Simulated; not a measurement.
**SnC (honeycomb monolayer): the gap up the ladder of methods**

Wanted: a ladder of band gaps for SnC (honeycomb monolayer), from density functionals to G0W0.

Program: an electronic-structure code. Level of theory: density functionals, hybrids and G0W0, plane waves, PAW. Results are calculated unless marked as measured.

## 1. Set-up

The cell holds 2 atoms: 1 Sn and 1 C. Cell: a = 3.556 Å, b = 3.556 Å, c = 23.200 Å, α = 90.0°, β = 90.0°, γ = 120.0°. Vacuum lies along c.

The structure was relaxed with PBEsol-D3(BJ). The runs that relaxed it are not among those shown. The Coulomb interaction is cut off across the vacuum.

The logs state that the PAW files were generated under PBE.

## 2. PBEsol on the 6×6×1 mesh

Levels along a band path and on the mesh show where this functional puts the band edges.

This step: DFT, PBEsol, plane waves, PAW; PAW set soft_1.

Contents of input.yaml:

```yaml
crystal:
  lattice:
    - [3.5557480248, 0.0, 0.0]
    - [-1.7778740124, 3.0793681189, 0.0]
    - [0.0, 0.0, 23.2]
  atoms:
    - { symbol: Sn, position: [0.3333333333, 0.6666666667, 0.5] }
    - { symbol: C, position: [0.6666666667, 0.3333333333, 0.5] }
  periodic: [true, true, false]
kpoints:
  mp_grid: { grid: [6, 6, 1] }
  band_path:
    path:
      - [0, 0, 0]
      - [0.5, 0, 0]
      - [0.3333333333333, 0.3333333333333, 0]
      - [0, 0, 0]
    npoints: 10
hamiltonian:
  xc: pbesol
  pseudopotentials: { kind: paw, paw: { folder: soft_1 }, xc_functional: pbe }
scf:
  occupations: { method: fermi_dirac, width: 0.02 }
  n_extra_bands: 4
output:
  eigenvalues: true
  write_density: true
  write_potential: true
  elf: true
  volumetric_format: npy
```

On the command line:

```bash
dft run input.yaml --threads 4 --pin off --max-ram 17510MiB --backend cpu --events-out ev --progress --plain --runs-dir out
```

Numbers of over 12 decimals in the logs are rounded to 6 here.

What it wrote:

```text
scf.n_extra_bands = 4 over 9 filled bands (N_el = 18.0): the run solves 13 bands
Engine: dft, aarch64-unknown-linux-gnu
Pseudopotentials: kind: paw
Pseudopotential: Sn, paw, valence charge 14, recommended cutoff 420 eV (normal), soft_1/Sn.paw
Pseudopotential: C, paw, valence charge 4, recommended cutoff 420 eV (normal), soft_1/C.paw
Functional definition: PBEsol
  exchange = pbesol_x
  correlation = pbesol_c
Crystal: 2 atoms, lattice volume = 254.027 Å³
Basis set: ecut = 420 eV, 4907 PW (Γ)
Bands: 13, of which v1, the nominal top of the filled ones, is band 9 counted from 1 (8 counted from 0)
Symmetry: 12 space group operations
Space group: P-6m2 (ITA 187), of the structure as read, at distance tolerance 6.3e-5 Å
k-points: 7 of 36 (time reversal used)
Non-local potential: Sn, projectors of the file, l = 0: 2, l = 1: 2, l = 2: 2, l = 3: 1
Non-local potential: C, projectors of the file, l = 0: 2, l = 1: 2, l = 2: 1
PAW form: soft (Blöchl's): semilocal exchange-correlation on the pseudo side does not see the compensation charge
PAW frozen core: Sn, regenerated for the run's functional, and the local potential with it (the file was generated under x = pbe(κ = 0.804, μ = 0.219515), c = pbe(β = 0.066725))
PAW frozen core: C, regenerated for the run's functional, and the local potential with it (the file was generated under x = pbe(κ = 0.804, μ = 0.219515), c = pbe(β = 0.066725))
PAW one-centre angular grid: Sn, 590 points (default); XC on 64 Gauss nodes
PAW one-centre angular grid: C, 110 points (default); XC on 64 Gauss nodes
Initial density: superposition of atomic densities (neutral atoms: chi_scale 0, normalization atom)
Initial wavefunctions: pseudopotential atomic-orbital guess
Functional: x = pbesol(κ = 0.804, μ = 0.123457), c = pbesol(β = 0.046)
SCF iter   1: F=—  HF=-6196.218513 eV  |F-HF|=—  |Δ(HF+E_count)|=         —  Δρ=4.52e-2  dr2=9.25e0  ethr=3.10e-3  ⟨swp⟩=11.9  Hψ=878  notcnv=0
preconditioner: auto → none  [insulator: Δε(μ)=2.291 eV  Ē_g=18.774 eV  σ=0.020 eV  W_gap=1.00  n_scr=12 (ndim 8)  ℏωp=9.9 eV  f_vac=0.771  D(μ)=0.00/eV (n_scr^D=0)  ε∞_Penn≈1.3]
SCF iter   2: F=—  HF=-6194.739313 eV  |F-HF|=—  |Δ(HF+E_count)|=    1.48e0  Δρ=3.39e-2  dr2=3.74e0  ethr=3.10e-3  ⟨swp⟩=5.1  Hψ=347  notcnv=0
SCF iter   3: F=—  HF=-6193.800975 eV  |F-HF|=—  |Δ(HF+E_count)|=   9.38e-1  Δρ=6.50e-3  dr2=7.24e-2  ethr=3.10e-3  ⟨swp⟩=4.1  Hψ=271  notcnv=0
SCF iter   4: F=—  HF=-6193.793619 eV  |F-HF|=—  |Δ(HF+E_count)|=   7.36e-3  Δρ=2.38e-3  dr2=1.33e-2  ethr=4.02e-4  ⟨swp⟩=4.1  Hψ=209  notcnv=0
SCF iter   5: F=—  HF=-6193.789141 eV  |F-HF|=—  |Δ(HF+E_count)|=   4.48e-3  Δρ=7.94e-4  dr2=1.53e-3  ethr=7.41e-5  ⟨swp⟩=3.6  Hψ=200  notcnv=0
SCF iter   6: F=—  HF=-6193.788809 eV  |F-HF|=—  |Δ(HF+E_count)|=   3.33e-4  Δρ=1.14e-4  dr2=2.35e-5  ethr=8.51e-6  ⟨swp⟩=3.1  Hψ=202  notcnv=0
SCF iter   7: F=—  HF=-6193.788804 eV  |F-HF|=—  |Δ(HF+E_count)|=   4.63e-6  Δρ=5.12e-5  dr2=5.59e-6  ethr=1.31e-7  ⟨swp⟩=3.3  Hψ=231  notcnv=0
SCF iter   8: F=—  HF=-6193.788802 eV  |F-HF|=—  |Δ(HF+E_count)|=   2.12e-6  Δρ=1.67e-5  dr2=6.05e-7  ethr=3.11e-8  ⟨swp⟩=2.9  Hψ=174  notcnv=0
SCF iter   9: F=-6193.788802 eV  HF=-6193.788802 eV  |F-HF|=2.14e-8  |Δ(HF+E_count)|=   2.37e-7  Δρ=4.30e-6  dr2=3.51e-8  ethr=5.56e-10  ⟨swp⟩=6.7  Hψ=486  notcnv=0
SCF 1 converged in 9 iterations: F = -6193.788802 eV  dr2 = 3.51e-8
[...]
NSCF: frozen V_eff on 31 k-points
WARN: The output density's exchange-correlation potential varies sharply where the density is thin. Do not read a vacuum level from v_tot or v_xc, or from such a field of the output density. On a cell that repeats whose density bears no net charge and no dipole along the vacuum's axis use v_es (v_loc + v_h of the components); under efield.dipole_correction with no amplitude use v_es + v_field, which holds any externa [...]
SCF converged after 9 iterations
Free energy (F): -6193.788802 eV
Harris-Foulkes:  -6193.788802 eV  (|F-HF|=2.14e-8)
Internal energy: -6193.788802 eV  (E = F + TS)
E sigma→0 (E₀):  -6193.788802 eV
Fermi energy:    -4.027087 eV
--- Per-component energies (eV) ---
  E_band       = -333.490796
  E_kinetic    = 252.455568
  E_local      = -15032.640084  (includes V_loc(G=0)·N_el)
  E_nonlocal   = 170.999781
  E_hartree    = 7372.355086
  E_xc         = -169.468039
  E_vxc        = -135.722509  (∫ρ·V_xc dr)
  E_paw        = -4393.308145  (= ΣΔE_a)
  E_vpaw       = -333.293441  (= ΣTr[D̂ρ^β])
  E_aug_tail   = 0.000322  (compensation charges beyond the density's cutoff)
  E_ewald      = 5605.510768
  E_core_change = 0.305940  (= ΣΔE_core)
  E_smearing   = -0.000000  (= −TS)
  E_closure    = 0.000000  (closes the sum)
  Σ components = -6193.788802   (vs F -6193.788802, Δ=0.00e0)
--- Band table (eV; the first three rows and the last of 7) ---
  k-point 0: bands = [... 5 lower, -17.0771, -7.6958, -5.2198, -5.2198, -3.4537, -0.5281 (-0.5325°), -0.5072, 0.6082]
  k-point 1: bands = [... 5 lower, -16.7155, -7.3637, -7.2827, -5.8387, -2.2308, -0.3495 (-0.3505°), -0.0228, 0.8018]
  k-point 2: bands = [... 5 lower, -15.6725, -10.2559, -6.8075, -6.1621, -1.6973, -1.1998, 0.6754, 1.6387]
  k-point 6: bands = [... 5 lower, -14.1019, -11.8351, -9.3818, -4.6143, -2.5402, 0.7164, 1.7690, 2.7285]
  ° read free of the cell's end (the report's vacuum.weakly_bound_levels)
```

Wall time 2.3 s (4 threads of Arm Neoverse V1, shared host); peak memory 0.48 GiB; 8.1 s of CPU time.

In the SCF lines HF is the Harris–Foulkes energy and dr2 the Hartree energy of the density residual, in eV; the loop may stop once dr2 is under the threshold and the program's other checks hold. Hψ counts applications of the Hamiltonian.

Numbers from this step:

```
filled bands                    : 9
gap                             : 1.161 eV
valence top at                  : K
conduction bottom at            : Γ
least direct gap                : 1.766 eV
cell height                     : 23.2 Å
thickness between outer atoms   : 0 Å
ionisation potential (top face) : 4.614 eV
electron affinity (top face)    : 3.454 eV
```

Over mesh and path the gap is 1.161 eV, from k = (0.333, 0.333, 0.000) to k = Γ. The least direct gap found is 1.766 eV, at k = Γ. The program's warnings for this run: xc potential rough in thin density.

## 3. PBEsol+SOC on the 6×6×1 mesh

This run has two-component orbitals with spin-orbit coupling.

This step: DFT, PBEsol with spin-orbit coupling, plane waves, PAW; PAW set soft_1.

input.yaml, the sections that differ from step 2:

```yaml
kpoints:
  mp_grid: { grid: [6, 6, 1] }
  band_path:
    path: [[0.0, 0.0, 0.0], [0.5, 0.0, 0.0], [0.3333333333, 0.3333333333, 0.0]]
    npoints: 1
hamiltonian:
  xc: pbesol
  pseudopotentials: { kind: paw_fr, paw: { folder: soft_1 }, xc_functional: pbe }
scf:
  occupations: { method: fermi_dirac, width: 0.02 }
  n_extra_bands: 8
magnetization:
  noncollinear: true
  spin_orbit: true
# crystal, output: as in step 2
```

What it wrote:

```text
[...]
non-collinear run that drives no moment, with spin-orbit: no starting moment large enough to seed its density (crystal.atoms[].spin), no starting occupations that ask for one, no magnetisation constraint and no magnetic field, so the semilocal B_xc is pinned to zero
Crystal: 2 atoms, lattice volume = 254.027 Å³
Basis set: ecut = 420 eV, 4907 PW (Γ)
Bands: 26, of which v1, the nominal top of the filled ones, is band 18 counted from 1 (17 counted from 0)
Symmetry: 12 space group operations + 12 with time reversal
[...]
k-points: 7 of 36 (time reversal used)
Projection manifold: j_resolved (fully-relativistic pseudo-atomic orbitals)
[...]
SCF iter   1: F=—  HF=-6198.299078 eV  |F-HF|=—  |Δ(HF+E_count)|=         —  Δρ=4.51e-2  dr2=9.19e0  dr2_m=0.00e0 (ungated)  ethr=3.10e-3  |M|=0.00e0 ∫|m|=0.00e0 μB  |m|>n=0.0e0 m-floor=0.0e0 τ_xc=0.0e0  β_m=0.30  ⟨swp⟩=17.4  Hψ=1896  notcnv=0
[...]
SCF converged after 8 iterations
Magnetization: |M| = 0.0000 μB,  M = (+0.0000, +0.0000, +0.0000) μB
Absolute magnetization: 0.0000 μB (∫|m|)
  site 0: m = (+0.0000, +0.0000, +0.0000) μB, |m| = 0.0000 μB  (R = 0.85 Å)
  site 1: m = (+0.0000, +0.0000, +0.0000) μB, |m| = 0.0000 μB  (R = 0.85 Å)
Free energy (F): -6195.884234 eV
[...]
Internal energy: -6195.884234 eV  (E = F + TS)
E sigma→0 (E₀):  -6195.884234 eV
Fermi energy:    -4.025954 eV
[...]
--- Band table (eV; the first three rows and the last of 7) ---
  k-point 0: bands = [... 14 lower, -5.2874, -5.2874, -5.1659, -5.1659, -3.4507, -3.4507, -0.5262 (-0.5306°), -0.5262 (-0.5306°), ... 4 higher]
  k-point 1: bands = [... 14 lower, -7.2512, -7.2512, -5.8409, -5.8409, -2.2309, -2.2309, -0.3520 (-0.3530°), -0.3520 (-0.3530°), ... 4 higher]
  k-point 2: bands = [... 14 lower, -6.8279, -6.8279, -6.1558, -6.1558, -1.7024, -1.7024, -1.1985, -1.1985, ... 4 higher]
  k-point 6: bands = [... 14 lower, -9.5110, -9.2717, -4.6229, -4.6095, -2.5574, -2.5456, 0.7161, 0.7200, ... 4 higher]
  ° read free of the cell's end (the report's vacuum.weakly_bound_levels)
```

It took 6.8 s on 4 threads; peak memory 0.85 GiB.

Numbers from this step:

| Item | Value |
| --- | --- |
| gap | 1.159 eV |
| valence top at | K |
| conduction bottom at | Γ |
| least direct gap | 1.715 eV |
| cell height | 23.2 Å |
| thickness between outer atoms | 0 Å |
| ionisation potential (top face) | 4.609 eV |
| electron affinity (top face) | 3.451 eV |

Over mesh and listed points the gap is 1.159 eV, from k = (0.333, 0.333, 0.000) to k = Γ. The least direct gap found is 1.715 eV, at k = Γ. PBEsol+SOC against PBEsol: 1.159 − 1.161 = −0.002 eV, with the same mesh, set of files (read in its fully relativistic form for the spin-orbit run) and cutoff, and both edges at the same k points. The spin-orbit run sees mesh and listed points alone, so its gap is an upper bound: the coupling can move an edge off these points, the more so as this crystal has no centre of inversion, and the change over the zone, its sign included where it is small, is not known. The program's warnings for this run: xc potential rough in thin density.

## 4. HSE06 on the 6×6×1 mesh

HSE06 mixes in a quarter of exact exchange at short range.

This step: DFT, HSE06, plane waves, PAW; PAW set soft_1.

input.yaml, the sections that differ from step 3:

```yaml
hamiltonian:
  xc: hse06
  pseudopotentials: { kind: paw, paw: { folder: soft_1 } }
scf:
  occupations: { method: fixed }
  n_extra_bands: 4
# crystal, kpoints, output: as in step 3
# magnetization: removed
```

What it wrote:

```text
[...]
davidson cushion auto → on  (no smearing: the cushion is to keep the highest requested band from converging to the state above it; pin scf.eigensolver.cushion to override)
Crystal: 2 atoms, lattice volume = 254.027 Å³
Basis set: ecut = 420 eV, 4907 PW (Γ)
Bands: 13, of which v1, the nominal top of the filled ones, is band 9 counted from 1 (8 counted from 0)
[... 1 set-up line left out ...]
[...]
k-points: 7 of 36 (time reversal used)
[...]
--- Band table (eV; the first three rows and the last of 7) ---
  k-point 0: bands = [... 5 lower, -18.7139, -8.3171, -5.5783, -5.5783, -2.9170, -0.3743, -0.3644, 0.7530]
  k-point 1: bands = [... 5 lower, -18.3208, -7.8514, -7.8379, -6.2421, -1.7277, -0.0713, 0.2007, 1.0229]
  k-point 2: bands = [... 5 lower, -17.2000, -11.0171, -7.2926, -6.5920, -1.0647, -0.6629, 0.9462, 1.7028]
  k-point 6: bands = [... 5 lower, -15.5981, -12.6474, -10.0576, -4.9113, -2.0834, 1.6068, 2.2067, 3.3784]
  the weakly bound empty levels are not read free of the cell's end (exact_exchange)
[key lines of the parts left out:]
Free energy (F): -6276.635854 eV
Fermi energy:    -4.911290 eV
```

It took 33 s on 4 threads; peak memory 2.7 GiB; 2.1 min of CPU time.

This step gave:

```
gap                             : 1.994 eV
valence top at                  : K
conduction bottom at            : Γ
least direct gap                : 2.661 eV
ionisation potential (top face) : 4.911 eV
electron affinity (top face)    : 2.917 eV
exact-exchange fraction         : 0.25
```

Over mesh and listed points the gap is 1.994 eV, from k = (0.333, 0.333, 0.000) to k = Γ. The least direct gap found is 2.661 eV, at k = Γ. HSE06 against PBEsol: 1.994 − 1.161 = +0.833 eV, with the same mesh, files and cutoff, and both edges at the same k points. The program's warnings for this run: xc potential rough in thin density.

## 5. G0W0@PBEsol, 6×6×1 mesh, 302 empty bands, screening to 65 eV, PAW set soft_1 files

G0W0 replaces the xc potential by a self-energy built once from the orbitals of the start. Levels are corrected in the window of bands that the input names, at points of the mesh.

This step: G0W0 on PBEsol, plane waves, PAW; PAW set soft_1.

Contents of input.yaml:

```yaml
crystal:
  lattice:
    - [3.5557480248, 0.0, 0.0]
    - [-1.7778740124, 3.0793681189, 0.0]
    - [0.0, 0.0, 23.2]
  atoms:
    - { symbol: Sn, position: [0.3333333333, 0.6666666667, 0.5] }
    - { symbol: C, position: [0.6666666667, 0.3333333333, 0.5] }
  periodic: [true, true, false]
kpoints:
  mp_grid: { grid: [6, 6, 1] }
hamiltonian:
  xc: pbesol
  pseudopotentials: { kind: paw, paw: { folder: soft_1 }, xc_functional: pbe }
scf:
  occupations: { method: fixed }
  convergence: { dr2_threshold: 1.0e-10 }
gw:
  n_empty_bands: 302
  ecut_chi: 65.0
  qp_bands: [v2, c2]
  qp_kpoints: band_edges
  screening: { model: contour_deformation }
```

What it wrote:

```text
[...]
Crystal: 2 atoms, lattice volume = 254.027 Å³
Basis set: ecut = 420 eV, 4907 PW (Γ)
Bands: 13, of which v1, the nominal top of the filled ones, is band 9 counted from 1 (8 counted from 0)
[... 1 set-up line left out ...]
[...]
k-points: 7 of 36 (time reversal used)
[...]
1    11     -0.3496    -3.7368    -2.8187    -6.9657  0.7360     0.0655     0.0604  root
[...]
6     8     -9.3819   -17.1110     3.2799   -13.4151  0.6292    -9.8147    -9.7979  root
     6     9     -4.6145   -15.4657     1.5217   -13.6021  0.6914    -4.9614    -4.9563  root
     6    10     -2.5403    -6.9125    -3.2160   -10.6356  0.7306    -2.0210    -2.0333  root
     6    11      0.7163    -8.6829    -4.9480   -14.4767  0.6522     1.6231     1.5621  root
[key lines of the parts left out:]
SCF converged after 11 iterations
Free energy (F): -6193.788802 eV
Fermi energy:    -4.614515 eV
```

The job ended after 82 s (4 threads; peak memory 2.1 GiB).

Numbers from this step:

```
bands summed                                    : 311
plane waves in the screening matrix             : 313
G0W0 gap over the corrected points              : 2.275 eV
k of the valence top                            : 0.3333, 0.3333, 0
k of the conduction bottom                      : 0, 0, 0
starting gap on the mesh                        : 1.161 eV
Z at the valence top                            : 0.6914
Z at the conduction bottom                      : 0.7304
least direct G0W0 gap over the corrected points : 2.825 eV
```

Over 6 of 7 irreducible mesh points the G0W0 gap is 2.275 eV, from k = (0.333, 0.333, 0.000) to k = Γ. The PBEsol gap of this run on the mesh is 1.161 eV. The two states that bound the G0W0 gap lie that far apart at the start, so the correction of the gap is 2.275 − 1.161 = +1.114 eV.

## 6. The ladder

Each gap is the least one over the points named; times are wall times on shared hosts, not benchmarks. A G0W0 time includes the run's own self-consistent start. Runs with listed points see these and the mesh alone, so an edge that moves elsewhere is missed. Rows marked * are further runs, not shown as steps, whose inputs differ from the G0W0 step on the same start in the columns given; solver thresholds can differ too.

```
       level   mesh       files, cutoff  bands summed, screening                          points  gap (eV)            valence top  conduction bottom  least direct gap (eV)   time
      PBEsol  6×6×1  soft_1 PAW, 420 eV                        -                   mesh and path     1.161  (0.333, 0.333, 0.000)                  Γ                  1.766  2.3 s
  PBEsol+SOC  6×6×1  soft_1 PAW, 420 eV                        -          mesh and listed points     1.159  (0.333, 0.333, 0.000)                  Γ                  1.715  6.8 s
       HSE06  6×6×1  soft_1 PAW, 420 eV                        -          mesh and listed points     1.994  (0.333, 0.333, 0.000)                  Γ                  2.661   33 s
G0W0@PBEsol*  6×6×1  soft_1 PAW, 420 eV               133, 36 eV  6 of 7 irreducible mesh points     2.139  (0.333, 0.333, 0.000)                  Γ                  2.585   18 s
 G0W0@PBEsol  6×6×1  soft_1 PAW, 420 eV               311, 65 eV  6 of 7 irreducible mesh points     2.275  (0.333, 0.333, 0.000)                  Γ                  2.825   82 s
```

## 7. Results

```yaml
pbesol_over_mesh_and_path: 1.161 eV
pbesol_soc_over_mesh_and_listed_points: 1.159 eV
hse06_over_mesh_and_listed_points: 1.994 eV
g0w0_pbesol_311_bands_6x6x1_over_6_of_7_irreducible_mesh_points: 2.275 eV
known_limits: finite bands, screening cutoff and k mesh; no spin-orbit coupling in G0W0; screening cutoff under 40 eV in some runs
```

**Reading.** The rows run from 1.159 eV (PBEsol+SOC) to 2.275 eV (G0W0@PBEsol (311 bands, 6×6×1)). They differ in bands and screening cutoff of G0W0 and the points over which the gap was sought as well as in level, so only pairs that share these are like for like. PBEsol+SOC against PBEsol: 1.159 − 1.161 = −0.002 eV, with the same mesh, set of files (read in its fully relativistic form for the spin-orbit run) and cutoff, and both edges at the same k points. The spin-orbit run sees mesh and listed points alone, so its gap is an upper bound: the coupling can move an edge off these points, the more so as this crystal has no centre of inversion, and the change over the zone, its sign included where it is small, is not known. HSE06 against PBEsol: 1.994 − 1.161 = +0.833 eV, with the same mesh, files and cutoff, and both edges at the same k points. G0W0@PBEsol (311 bands, 6×6×1) moves the gap of its own start on the mesh by 2.275 − 1.161 = +1.114 eV, between the same two levels. Both edges that PBEsol shows over mesh and path lie at k points where levels were corrected. Levels at other points were not corrected, so a lower G0W0 gap elsewhere in the zone is not ruled out. What spin-orbit coupling does to the G0W0 levels was not computed, so no sum with the G0W0 gap is formed. For G0W0@PBEsol: from 133 bands and 36 eV to 311 bands and 65 eV the gap moves by 2.275 − 2.139 = +0.136 eV; bands and screening cutoff rise together, so their parts are not told apart. Two runs can't test a law of convergence, so the limit is not known. The G0W0 runs are scalar-relativistic. No pair of G0W0 runs that differ in the mesh alone is shown (6×6×1 is a supercell whose nearest images lie 21 Å apart), so the error from the mesh is not known here. G0W0 is shown with one set of atomic data (soft_1 PAW), so the error from the files is not known here. A screening cutoff under 40 eV is crude: G0W0@PBEsol with 133 bands at 36 eV.

[Paths, hosts, dates, memory and timing lines, banners, echoed tables and standing remarks are left out of the program output.]

[Logs are printed without paths, hosts, clocks, repeated set-up lines and the standing remarks that a program may print on its own settings, such as how far it seeks lower states.]

[Runs of the session that timed out or met a known fault of the program may be left out.]

[Cells called generated may have been cut or substituted from an entry of the Crystallography Open Database or the Materials Project.]

[Hosts, paths, dates, database ids (printed as entryN), source tags and the programs' standing remarks are cut or masked in the printed files.]
